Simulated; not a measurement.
## H-terminated Si(111) with 3 oxygen atoms in back bonds of a 2×2 cell: bands and core levels

What would XPS and angle-resolved spectra of H-terminated Si(111) with 3 oxygen atoms in back bonds of a 2×2 cell look like?

Program: an electronic-structure code. Level of theory: DFT, PBE, plane-wave PAW, default files, scalar-relativistic. Results are calculated unless marked as measured.

## 1. The starting structure

The cell holds 35 atoms: 8 H, 24 Si and 3 O. Its edges and angles: a = 7.679 Å, b = 7.679 Å, c = 24.784 Å, α = 90.0°, β = 90.0°, γ = 60.0°. It derives from Si. How the cell was made: terminated face; group: H; share of top atoms: 0.25; rest: H; oxygen in back bonds: 3; lower face: H. Regions: ad, 7 atoms (4 H and 3 O); L1, 4 atoms (4 Si); L2, 4 atoms (4 Si); L3, 4 atoms (4 Si); mid, 4 atoms (4 Si); rest, 12 atoms (8 Si and 4 H). Vacuum lies along c.

## 2. Bands by layer

The main run: bands along the zone's path, each state's share in the top and middle regions, the DOS and the planar potential. The cell holds 4 small cells, so the bands are unfolded.

File input.yaml:

```yaml
crystal:
  lattice:
    - [7.6791796437, 0.0, 0.0]
    - [3.8395898218, 6.6503646517, 0.0]
    - [0.0, 0.0, 24.7837769138]
  atoms:
    - { symbol: H, position: [0.0, 0.0, 0.7425732406] }
    - { symbol: H, position: [0.4890101088, 0.0219797824, 0.6825574827] }
    - { symbol: H, position: [0.0219797824, 0.4890101088, 0.6825574827] }
    - { symbol: H, position: [0.4890101088, 0.4890101088, 0.6825574827] }
    - { symbol: Si, position: [0.0, 0.0, 0.6831088325] }
    - { symbol: O, position: [0.8885241368, 0.2229517264, 0.6579249871] }
    - { symbol: O, position: [0.8885241368, 0.8885241368, 0.6579249871] }
    - { symbol: O, position: [0.2229517264, 0.8885241368, 0.6579249871] }
    - { symbol: Si, position: [0.4944041154, 0.0111917692, 0.6221417328] }
    - { symbol: Si, position: [0.0111917692, 0.4944041154, 0.6221417328] }
    - { symbol: Si, position: [0.4944041154, 0.4944041154, 0.6221417328] }
    - { symbol: Si, position: [0.8250182955, 0.349963409, 0.599403937] }
    - { symbol: Si, position: [0.3333333333, 0.3333333333, 0.5877055722] }
    - { symbol: Si, position: [0.8250182955, 0.8250182955, 0.599403937] }
    - { symbol: Si, position: [0.349963409, 0.8250182955, 0.599403937] }
    - { symbol: Si, position: [0.838473632, 0.3230527359, 0.5024622217] }
    - { symbol: Si, position: [0.3333333333, 0.3333333333, 0.4948936811] }
    - { symbol: Si, position: [0.838473632, 0.838473632, 0.5024622217] }
    - { symbol: Si, position: [0.3230527359, 0.838473632, 0.5024622217] }
    - { symbol: Si, position: [0.1654037751, 0.1654037751, 0.4670663698] }
    - { symbol: Si, position: [0.6691924499, 0.1654037751, 0.4670663698] }
    - { symbol: Si, position: [0.1654037751, 0.6691924499, 0.4670663698] }
    - { symbol: Si, position: [0.6666666667, 0.6666666667, 0.4726268386] }
    - { symbol: Si, position: [0.1666666667, 0.1666666667, 0.37297596] }
    - { symbol: Si, position: [0.6666666667, 0.1666666667, 0.37297596] }
    - { symbol: Si, position: [0.1666666667, 0.6666666667, 0.37297596] }
    - { symbol: Si, position: [0.6666666667, 0.6666666667, 0.37297596] }
    - { symbol: Si, position: [0.0, 0.0, 0.34135233] }
    - { symbol: Si, position: [0.5, 0.0, 0.34135233] }
    - { symbol: Si, position: [0.0, 0.5, 0.34135233] }
    - { symbol: Si, position: [0.5, 0.5, 0.34135233] }
    - { symbol: H, position: [0.0, 0.0, 0.282442826] }
    - { symbol: H, position: [0.5, 0.0, 0.282442826] }
    - { symbol: H, position: [0.0, 0.5, 0.282442826] }
    - { symbol: H, position: [0.5, 0.5, 0.282442826] }
kpoints:
  mp_grid: { grid: [3, 3, 1] }
scf:
  occupations: { method: fermi_dirac, width: 0.02 }
  n_extra_bands: 38
hamiltonian:
  xc: pbe
  pseudopotentials: { kind: paw }
output:
  forces: true
  write_potential: true
  volumetric_format: []
  efg: { contact_densities: true }
  dos:
    projected:
      site_lists:
        adsorbate: [0, 5, 6, 7, 1, 2, 3]
        layer_1: [4, 8, 9, 10]
        layer_2: [11, 12, 13, 14]
        layer_3: [15, 16, 17, 18]
        middle: [19, 20, 21, 22]
        other_layers: [23, 24, 25, 26, 27, 28, 29, 30, 31, 32, 33, 34]
    de: 0.05
    e_range: [-30, 12]
    method: { smearing: { sigma: 0.12, scheme: gaussian } }
  eigenstates:
    kpoints:
      - [0.33333333, -0.33333333, 0.0]
      - [0.25, -0.375, 0.0]
      - [0.16666667, -0.41666667, 0.0]
      - [0.08333333, -0.45833333, 0.0]
      - [0.0, 0.5, 0.0]
      - [-0.08333333, 0.45833333, 0.0]
      # [... 29 more points ...]
      - [0.25, 0.5, 0.0]
      - [0.29166667, -0.41666667, 0.0]
    e_range: [-8.0, 6.0]
    unfold:
      supercell_matrix: [[2, 0, 0], [0, 2, 0], [0, 0, 1]]
      layers:
        axis: 3
        edges: [0.121047, 0.390696, 0.390796, 0.610671, 0.610771, 0.903966]
efield:
  axis: 3
  dipole_correction: true
```

Launch:

```
$ dft run input.yaml --threads 4 --pin off --max-ram 8192MiB --backend cpu --events-out ev --progress --plain --runs-dir out
```

Numbers of over 12 decimals in the logs are rounded to 6 here.

The log of the run:

```text
scf.n_extra_bands = 38 over 61 filled bands (N_el = 122.0): the run solves 99 bands
Engine: dft, x86_64-unknown-linux-gnu
Pseudopotentials: kind: paw
Pseudopotential: H, paw, valence charge 1, recommended cutoff 420 eV (normal), H.paw
Pseudopotential: Si, paw, valence charge 4, recommended cutoff 420 eV (normal), Si.paw
Pseudopotential: O, paw, valence charge 6, recommended cutoff 420 eV (normal), O.paw
Functional definition: PBE
  parameter kappa = 0.804
  parameter beta = 0.066725
  exchange = pbe_x(kappa = kappa, mu = beta*pi^2/3)
  correlation = pbe_c(beta = beta)
Crystal: 35 atoms, lattice volume = 1265.691 Å³
Basis set: ecut = 420 eV, 24701 PW (Γ), exchange–correlation on 108×108×360 points (8 copies of the dense FFT grid, shifted against one another)
Bands: 99, of which v1, the nominal top of the filled ones, is band 61 counted from 1 (60 counted from 0)
Symmetry: 6 space group operations
Space group: P3m1 (ITA 156), of the structure as read, at distance tolerance 1.1e-4 Å
k-points: 3 of 9 (time reversal used)
Non-local potential: H, projectors of the file, l = 0: 2, l = 1: 1
Non-local potential: Si, projectors of the file, l = 0: 2, l = 1: 2, l = 2: 2
Non-local potential: O, projectors of the file, l = 0: 2, l = 1: 2, l = 2: 1
PAW form: soft (Blöchl's): semilocal exchange-correlation on the pseudo side does not see the compensation charge
PAW one-centre angular grid: H, 110 points (default); XC on 64 Gauss nodes
PAW one-centre angular grid: Si, 110 points (default); XC on 64 Gauss nodes
PAW one-centre angular grid: O, 110 points (default); XC on 64 Gauss nodes
Initial density: superposition of atomic densities (neutral atoms: chi_scale 0, normalization atom), corrected by the library's trained network
Initial wavefunctions: pseudopotential atomic-orbital guess
Functional: x = pbe(κ = 0.804, μ = 0.219515), c = pbe(β = 0.066725)
SCF iter   1: F=—  HF=-17088.409876 eV  |F-HF|=—  |Δ(HF+E_count)|=         —  Δρ=2.53e-3  dr2=4.49e-1  ethr=1.77e-3  p=-0.060 e·Å  D=-8.62e-3 V/Å  ΔV_dip=0.21 eV  dr2_dipole=2.32e-3  V_vac-E_F(+/−)=4.16/3.95 eV  ⟨swp⟩=8.3  Hψ=1641  notcnv=0  defer=39
efield: sawtooth ramp at fractional position 0.9625 (placed from the atoms, in the widest stretch of the axis that holds none; the zero of the levels goes with the place), width 0.1000; the density the first Hamiltonian is built on has a dipole p = -0.060 e·Å; the dipole correction subtracts the counter field D = -8.62e-3 V/Å, which shifts the + side's vacuum level by +0.21 eV against the − side's; the planar-averaged density in the ramp window peaks in size at 1.5e-5 e/Å³
preconditioner: auto → Resta (q_TF=auto, 1.847 Å⁻¹)  ε∞=2.7  [insulator: Δε(μ)=1.069 eV  Ē_g=8.718 eV  σ=0.020 eV  W_gap=1.00  n_scr=134 (ndim 8)  ℏωp=11.2 eV  f_vac=0.515  D(μ)=0.00/eV (n_scr^D=0)  ε∞_Penn≈2.7  vacuum switching on, ρ_ref=5.5e-3 e/Å³]
SCF iter   2: F=—  HF=-17088.344533 eV  |F-HF|=—  |Δ(HF+E_count)|=   6.53e-2  Δρ=1.35e-3  dr2=5.20e-2  ethr=3.68e-4  p=-0.089 e·Å  D=-1.27e-2 V/Å  ΔV_dip=0.32 eV  dr2_dipole=1.86e-3  V_vac-E_F(+/−)=4.54/4.22 eV  ⟨swp⟩=3.3  Hψ=452  notcnv=0  defer=93
SCF iter   3: F=—  HF=-17088.339703 eV  |F-HF|=—  |Δ(HF+E_count)|=   4.83e-3  Δρ=6.34e-4  dr2=7.25e-3  ethr=4.26e-5  p=-0.064 e·Å  D=-9.09e-3 V/Å  ΔV_dip=0.23 eV  dr2_dipole=1.03e-3  V_vac-E_F(+/−)=4.43/4.21 eV  ⟨swp⟩=3.3  Hψ=352  notcnv=0  defer=93
SCF iter   4: F=—  HF=-17088.341671 eV  |F-HF|=—  |Δ(HF+E_count)|=   1.97e-3  Δρ=3.15e-4  dr2=6.09e-3  ethr=5.95e-6  p=-0.089 e·Å  D=-1.28e-2 V/Å  ΔV_dip=0.32 eV  dr2_dipole=2.55e-3  V_vac-E_F(+/−)=4.49/4.17 eV  ⟨swp⟩=2.0  Hψ=365  notcnv=0  defer=93
SCF iter   5: F=—  HF=-17088.341484 eV  |F-HF|=—  |Δ(HF+E_count)|=   1.86e-4  Δρ=1.07e-4  dr2=1.66e-4  ethr=4.99e-6  p=-0.070 e·Å  D=-9.95e-3 V/Å  ΔV_dip=0.25 eV  dr2_dipole=3.56e-6  V_vac-E_F(+/−)=4.47/4.22 eV  ⟨swp⟩=1.7  Hψ=296  notcnv=0  defer=93
SCF iter   6: F=—  HF=-17088.341624 eV  |F-HF|=—  |Δ(HF+E_count)|=   1.40e-4  Δρ=4.80e-5  dr2=2.99e-5  ethr=1.36e-7  p=-0.070 e·Å  D=-9.99e-3 V/Å  ΔV_dip=0.25 eV  dr2_dipole=2.84e-7  V_vac-E_F(+/−)=4.47/4.22 eV  ⟨swp⟩=2.0  Hψ=463  notcnv=0  defer=93
SCF iter   7: F=—  HF=-17088.341545 eV  |F-HF|=—  |Δ(HF+E_count)|=   7.89e-5  Δρ=1.64e-5  dr2=3.89e-6  ethr=2.45e-8  p=-0.070 e·Å  D=-9.94e-3 V/Å  ΔV_dip=0.25 eV  dr2_dipole=1.78e-9  V_vac-E_F(+/−)=4.47/4.22 eV  ⟨swp⟩=2.0  Hψ=384  notcnv=0  defer=93
SCF iter   8: F=—  HF=-17088.341549 eV  |F-HF|=—  |Δ(HF+E_count)|=   3.18e-6  Δρ=4.32e-6  dr2=3.36e-7  ethr=3.18e-9  p=-0.069 e·Å  D=-9.93e-3 V/Å  ΔV_dip=0.25 eV  dr2_dipole=3.92e-10  V_vac-E_F(+/−)=4.47/4.22 eV  ⟨swp⟩=2.0  Hψ=387  notcnv=0  defer=93
SCF iter   9: F=-17088.341549 eV  HF=-17088.341549 eV  |F-HF|=3.40e-8  |Δ(HF+E_count)|=   3.75e-7  Δρ=1.43e-6  dr2=3.32e-8  ethr=8.20e-11  p=-0.069 e·Å  D=-9.93e-3 V/Å  ΔV_dip=0.25 eV  dr2_dipole=6.97e-10  V_vac-E_F(+/−)=4.47/4.22 eV  ⟨swp⟩=25.7  Hψ=3220  notcnv=0
SCF 1 converged in 9 iterations: F = -17088.341549 eV  dr2 = 3.32e-8
  greatest PAW one-centre occupation: 0.868 electrons in one spin orbital (limit 2), on the O atom at site 7 (counted from 0), in its partial waves of l = 0
NSCF: frozen V_eff on 37 k-points
efield: sawtooth ramp at fractional position 0.9625 (kept from the solve that this one continues, or follows in the run), width 0.1000; the density the first Hamiltonian is built on has a dipole p = -0.069 e·Å; the dipole correction subtracts the counter field D = -9.93e-3 V/Å, which shifts the + side's vacuum level by +0.25 eV against the − side's; the planar-averaged density in the ramp window peaks in size at 1.9e-6 e/Å³
WARN: The output density's exchange-correlation potential varies sharply where the density is thin. Do not read a vacuum level from v_tot or v_xc, or from such a field of the output density. On a cell that repeats whose density bears no net charge and no dipole along the vacuum's axis use v_es (v_loc + v_h of the components); under efield.dipole_correction with no amplitude use v_es + v_field, which holds any externa [...]
SCF converged after 9 iterations
Free energy (F): -17088.341549 eV
Harris-Foulkes:  -17088.341549 eV  (|F-HF|=3.40e-8)
Internal energy: -17088.341549 eV  (E = F + TS)
E sigma→0 (E₀):  -17088.341549 eV
Fermi energy:    0.068519 eV
Dipole field:    D = -0.009918 V/Å  (p = -0.069376 e·Å, saw-weighted, corrected)
Work function:   Φ+ = 4.4685 eV   Φ− = 4.2227 eV
Levels:          The Fermi level and band energies are counted from a zero that moves with the ramp; work functions are not
--- Per-component energies (eV) ---
[...]
atom   4  H     -0.00216324    -0.00124895    -0.00528249
  atom   5  Si    -0.00000000    -0.00000000    -0.01669532
  atom   6  O      0.00000000    -0.00326806     0.00563808
  atom   7  O      0.00283023     0.00163403     0.00563808
  atom   8  O     -0.00283023     0.00163403     0.00563808
  atom   9  Si    -0.00000000     0.00217283     0.00640795
  atom  10  Si     0.00188172    -0.00108641     0.00640795
  atom  11  Si    -0.00188172    -0.00108641     0.00640795
  atom  12  Si    -0.00000000     0.00269775    -0.00199580
  atom  13  Si     0.00000000     0.00000000    -0.00171112
  atom  14  Si    -0.00233632    -0.00134888    -0.00199580
  atom  15  Si     0.00233632    -0.00134888    -0.00199580
  atom  16  Si    -0.00000000     0.00245152     0.00153728
  atom  17  Si    -0.00000000    -0.00000000     0.00488122
  atom  18  Si    -0.00212308    -0.00122576     0.00153728
  atom  19  Si     0.00212308    -0.00122576     0.00153728
  atom  20  Si     0.00325452     0.00187900    -0.00009275
  atom  21  Si    -0.00325452     0.00187900    -0.00009275
  atom  22  Si     0.00000000    -0.00375799    -0.00009275
  atom  23  Si     0.00000000     0.00000000    -0.00120432
  atom  24  Si    -0.10778838    -0.06223165    -0.29672166
  atom  25  Si     0.10778838    -0.06223165    -0.29672166
  atom  26  Si    -0.00000000     0.12446330    -0.29672166
  atom  27  Si     0.00000000    -0.00000000     0.53493352
  atom  28  Si     0.00000000     0.00000000     0.72947559
  atom  29  Si    -0.00000000     0.08799828     0.90817883
  atom  30  Si     0.07620874    -0.04399914     0.90817883
  atom  31  Si    -0.07620874    -0.04399914     0.90817883
  atom  32  H     -0.00000000     0.00000000    -0.78764941
  atom  33  H      0.00000000    -0.04365834    -0.77351742
  atom  34  H     -0.03780923     0.02182917    -0.77351742
  atom  35  H      0.03780923     0.02182917    -0.77351742
  max |Σ_I F_I| component: 5.32e-5 eV/Å
--- PAW observables at the nuclei: V_zz in 10²¹ V/m², potentials from the cell's mean, atoms counted from 1 ---
  atom   1  H  V_zz =    +1.408630   η = 0.0000   by run symmetry: allowed
            electrostatic potential = -34.916211 V   contact ρ = 3.034870 e/Å³
  atom   2  H  V_zz =    +1.325838   η = 0.0030   by run symmetry: allowed
            electrostatic potential = -34.998986 V   contact ρ = 2.925000 e/Å³
  atom   3  H  V_zz =    +1.325838   η = 0.0030   by run symmetry: allowed
            electrostatic potential = -34.998986 V   contact ρ = 2.925000 e/Å³
  atom   4  H  V_zz =    +1.325838   η = 0.0030   by run symmetry: allowed
            electrostatic potential = -34.998986 V   contact ρ = 2.925000 e/Å³
  atom   5  Si V_zz =    -4.144187   η = 0.0000   by run symmetry: allowed
            electrostatic potential = -1350.302016 V   contact ρ = 12804.511058 e/Å³
  atom   6  O  V_zz =    +8.797843   η = 0.5671   by run symmetry: allowed
            electrostatic potential = -613.869773 V   contact ρ = 2155.566789 e/Å³
  atom   7  O  V_zz =    +8.797843   η = 0.5671   by run symmetry: allowed
            electrostatic potential = -613.869773 V   contact ρ = 2155.566789 e/Å³
  atom   8  O  V_zz =    +8.797843   η = 0.5671   by run symmetry: allowed
            electrostatic potential = -613.869773 V   contact ρ = 2155.566789 e/Å³
  atom   9  Si V_zz =    -0.710567   η = 0.7364   by run symmetry: allowed
            electrostatic potential = -1352.106233 V   contact ρ = 12809.939018 e/Å³
  atom  10  Si V_zz =    -0.710567   η = 0.7364   by run symmetry: allowed
            electrostatic potential = -1352.106233 V   contact ρ = 12809.939018 e/Å³
  atom  11  Si V_zz =    -0.710567   η = 0.7364   by run symmetry: allowed
            electrostatic potential = -1352.106233 V   contact ρ = 12809.939018 e/Å³
  atom  12  Si V_zz =    +5.830667   η = 0.7460   by run symmetry: allowed
            electrostatic potential = -1350.813431 V   contact ρ = 12810.196252 e/Å³
  atom  13  Si V_zz =    -0.851558   η = 0.0000   by run symmetry: allowed
            electrostatic potential = -1351.634868 V   contact ρ = 12809.809176 e/Å³
  atom  14  Si V_zz =    +5.830667   η = 0.7460   by run symmetry: allowed
            electrostatic potential = -1350.813431 V   contact ρ = 12810.196251 e/Å³
  atom  15  Si V_zz =    +5.830667   η = 0.7460   by run symmetry: allowed
            electrostatic potential = -1350.813431 V   contact ρ = 12810.196251 e/Å³
  atom  16  Si V_zz =    +1.209056   η = 0.0472   by run symmetry: allowed
            electrostatic potential = -1351.238885 V   contact ρ = 12811.319456 e/Å³
  atom  17  Si V_zz =    -0.188348   η = 0.0000   by run symmetry: allowed
            electrostatic potential = -1351.457709 V   contact ρ = 12810.185269 e/Å³
  atom  18  Si V_zz =    +1.209056   η = 0.0472   by run symmetry: allowed
            electrostatic potential = -1351.238885 V   contact ρ = 12811.319456 e/Å³
  atom  19  Si V_zz =    +1.209056   η = 0.0472   by run symmetry: allowed
            electrostatic potential = -1351.238885 V   contact ρ = 12811.319456 e/Å³
  atom  20  Si V_zz =    -0.128421   η = 0.6153   by run symmetry: allowed
            electrostatic potential = -1351.355689 V   contact ρ = 12810.305478 e/Å³
  atom  21  Si V_zz =    -0.128421   η = 0.6153   by run symmetry: allowed
            electrostatic potential = -1351.355689 V   contact ρ = 12810.305478 e/Å³
  atom  22  Si V_zz =    -0.128421   η = 0.6153   by run symmetry: allowed
            electrostatic potential = -1351.355689 V   contact ρ = 12810.305478 e/Å³
  atom  23  Si V_zz =    +1.019748   η = 0.0000   by run symmetry: allowed
            electrostatic potential = -1350.761053 V   contact ρ = 12811.202245 e/Å³
  atom  24  Si V_zz =    -0.224576   η = 0.4372   by run symmetry: allowed
            electrostatic potential = -1351.440434 V   contact ρ = 12810.096529 e/Å³
  atom  25  Si V_zz =    -0.224576   η = 0.4372   by run symmetry: allowed
            electrostatic potential = -1351.440434 V   contact ρ = 12810.096529 e/Å³
  atom  26  Si V_zz =    -0.224576   η = 0.4372   by run symmetry: allowed
            electrostatic potential = -1351.440434 V   contact ρ = 12810.096529 e/Å³
  atom  27  Si V_zz =    +2.425053   η = 0.0000   by run symmetry: allowed
            electrostatic potential = -1351.066539 V   contact ρ = 12810.593294 e/Å³
  atom  28  Si V_zz =    -1.788635   η = 0.0000   by run symmetry: allowed
            electrostatic potential = -1351.522418 V   contact ρ = 12809.562571 e/Å³
  atom  29  Si V_zz =    -1.838154   η = 0.1603   by run symmetry: allowed
            electrostatic potential = -1351.420898 V   contact ρ = 12809.590880 e/Å³
  atom  30  Si V_zz =    -1.838154   η = 0.1603   by run symmetry: allowed
            electrostatic potential = -1351.420898 V   contact ρ = 12809.590880 e/Å³
  atom  31  Si V_zz =    -1.838154   η = 0.1603   by run symmetry: allowed
            electrostatic potential = -1351.420898 V   contact ρ = 12809.590880 e/Å³
  atom  32  H  V_zz =    +1.590274   η = 0.0000   by run symmetry: allowed
            electrostatic potential = -34.718874 V   contact ρ = 3.008097 e/Å³
  atom  33  H  V_zz =    +1.587228   η = 0.0026   by run symmetry: allowed
            electrostatic potential = -34.576544 V   contact ρ = 3.001043 e/Å³
  atom  34  H  V_zz =    +1.587228   η = 0.0026   by run symmetry: allowed
            electrostatic potential = -34.576544 V   contact ρ = 3.001043 e/Å³
  atom  35  H  V_zz =    +1.587228   η = 0.0026   by run symmetry: allowed
            electrostatic potential = -34.576544 V   contact ρ = 3.001043 e/Å³
--- Band table (eV) ---
  k-point 0: bands = [... 57 lower, -0.8408, -0.7752, -0.4809, -0.4809, 0.6043, 0.6902, 0.9176, 0.9176, ... 34 higher]
  k-point 1: bands = [... 57 lower, -1.2563, -1.1767, -1.0741, -0.7887, 0.8284, 1.0725, 1.3596, 1.7765, ... 34 higher]
  k-point 2: bands = [... 57 lower, -1.7413, -1.4727, -1.2943, -1.1437, 1.3544, 1.4052, 1.7019, 2.3174, ... 34 higher]
```

Elapsed: 2.7 min, on 4 threads of Intel Xeon at 2.80GHz (Skylake/Cascade Lake), shared host; peak memory 4.9 GiB; 11 min of CPU time.

Numbers from this step:

- free energy: -17088.3415 eV
- Fermi energy: 0.06852 eV
- symmetry operations: 6
- gap on the k-mesh: 1.085 eV
- zero of energy: valence-band maximum
- share of occupied states in no projected shell: 0.0131 of the occupied states in the window
- ionisation potential, upper face: 5.018 eV
- upper vacuum level less the lowest empty level (Kohn–Sham affinity): 3.933 eV
- ionisation potential, lower face: 4.772 eV

[end of part 1 of 3]

[Logs are printed without paths, hosts, clocks, repeated set-up lines and the standing remarks that a program may print on its own settings, such as how far it seeks lower states.]

[Hosts, paths, dates, database ids (printed as entryN), source tags and the programs' standing remarks are cut or masked in the printed files.]

[Maps of the electrostatic potential energy from the program leave out the sawtooth potential of an applied field or a dipole correction, so their vacuum need not be flat; work functions include it.]
